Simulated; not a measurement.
Computed results, one entry a study.

```json
{"subject": "I(V) of Zr(0001) + 3 layers Hf(0001) / 5.0 Å vacuum / Zr(0001)", "lattice_ang": [[3.232, 0.0, 0.0], [-1.616, 2.799, 0.0], [0.0, 0.0, 72.7947]], "atoms": [["Zr", 0.3333, 0.6667, 0.0962], ["Zr", 0.6667, 0.3333, 0.1315], ["Zr", 0.3333, 0.6667, 0.1669], ["Zr", 0.6667, 0.3333, 0.2022], ["Zr", 0.3333, 0.6667, 0.2376], ["Zr", 0.6667, 0.3333, 0.2729], ["Zr", 0.3333, 0.6667, 0.3083], ["Zr", 0.6667, 0.3333, 0.3436], ["Zr", 0.3333, 0.6667, 0.379], ["Zr", 0.6667, 0.3333, 0.4143], ["Hf", 0.3333, 0.6667, 0.449], ["Hf", 0.6667, 0.3333, 0.483], ["Hf", 0.3333, 0.6667, 0.517], ["Zr", 0.3333, 0.6667, 0.5857], ["Zr", 0.6667, 0.3333, 0.621], ["Zr", 0.3333, 0.6667, 0.6564], ["Zr", 0.6667, 0.3333, 0.6917], ["Zr", 0.3333, 0.6667, 0.7271], ["Zr", 0.6667, 0.3333, 0.7624], ["Zr", 0.3333, 0.6667, 0.7978], ["Zr", 0.6667, 0.3333, 0.8331], ["Zr", 0.3333, 0.6667, 0.8685], ["Zr", 0.6667, 0.3333, 0.9038]], "method": "plane-wave DFT, PBE, PAW files; density and current solved under bias between two reservoirs (Landauer), atoms on ideal sites; PAW set soft_1 (and 1 further level or step)", "program": "unnamed code", "settings_of_one_run": "cutoff 420 eV, 7×7×1 k-mesh, Fermi-Dirac occupations, smearing width 0.1 eV, lead face Zr(0001), overlayer Hf(0001), overlayer layers 3, gap 5 A, plane to plane, PAW set soft 1", "cost": "1 run, 20 min in all on 4 threads of Intel Xeon Platinum 8259CL at 2.50GHz (Skylake/Cascade Lake), shared host (the runs of this entry)", "notes": "The program’s warnings: xc potential rough in thin density. Spin-orbit coupling is left out, which matters for Hf.", "results": {"conductance_at_0_v": "1.0e14 S/m²", "current_density_at_minus_1_v": "-5.44e13 A/m²", "current_density_at_minus_0p5_v": "-2.50e13 A/m²", "current_density_at_0p5_v": "3.11e13 A/m²", "current_density_at_1_v": "8.95e13 A/m²", "voltage_drop_at_1_v": "0.882 V"}}
```

[Logs are printed without paths, hosts, clocks, repeated set-up lines and the standing remarks that a program may print on its own settings, such as how far it seeks lower states.]

[Hosts, paths, dates, database ids (printed as entryN), source tags and the programs' standing remarks are cut or masked in the printed files.]
